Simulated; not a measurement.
Two G0W0 runs on GaN (honeycomb monolayer).

The cell holds 2 atoms: 1 Ga and 1 N. Its edges and angles: a = 3.207 Å, b = 3.207 Å, c = 23.200 Å, α = 90.0°, β = 90.0°, γ = 120.0°. Vacuum lies along c.

```xyz
2
Lattice="3.2066 0.0000 0.0000 -1.6033 2.7770 0.0000 0.0000 0.0000 23.2000" Properties=species:S:1:pos:R:3
Ga    0.0000    1.8513   11.6000
N     1.6033    0.9257   11.6000
```

The structure was relaxed with PBE-D3(BJ). The runs that relaxed it are not among those shown.

The first (start PBE, 6×6×1 mesh, 304 empty bands, screening to 75 eV, PAW set soft_1 files; 4 threads of Arm Neoverse V1, shared host) gave, on its mesh: starting gap 2.18 eV, G0W0 gap 4.14 eV, mean of 1 + 4πα/V (set by the cell height) 1.59, 73 s.

The second gave: starting gap 2.18 eV, G0W0 gap 4.00 eV, mean of 1 + 4πα/V (set by the cell height) 1.59, 15 s.

Q: What was changed in the input? Choose among start, files, mesh, bands and cutoff, frequency model or another key.

Changed: empty bands from 304 to 123 and screening cutoff (eV) from 75.0 to 41. The starting gap stayed, which rules out the functional and points to the GW step. Other changes could give like numbers; this is the one that was made.

Limits: not at the basis limit; coarse mesh for a sheet; no spin-orbit coupling.

[Paths, hosts, dates, memory and timing lines, banners, echoed tables and standing remarks are left out of the program output.]

[Logs are printed without paths, hosts, clocks, repeated set-up lines and the standing remarks that a program may print on its own settings, such as how far it seeks lower states.]

[Runs of the session that timed out or met a known fault of the program may be left out.]

[Cells called generated may have been cut or substituted from an entry of the Crystallography Open Database or the Materials Project.]

[Hosts, paths, dates, database ids (printed as entryN), source tags and the programs' standing remarks are cut or masked in the printed files.]
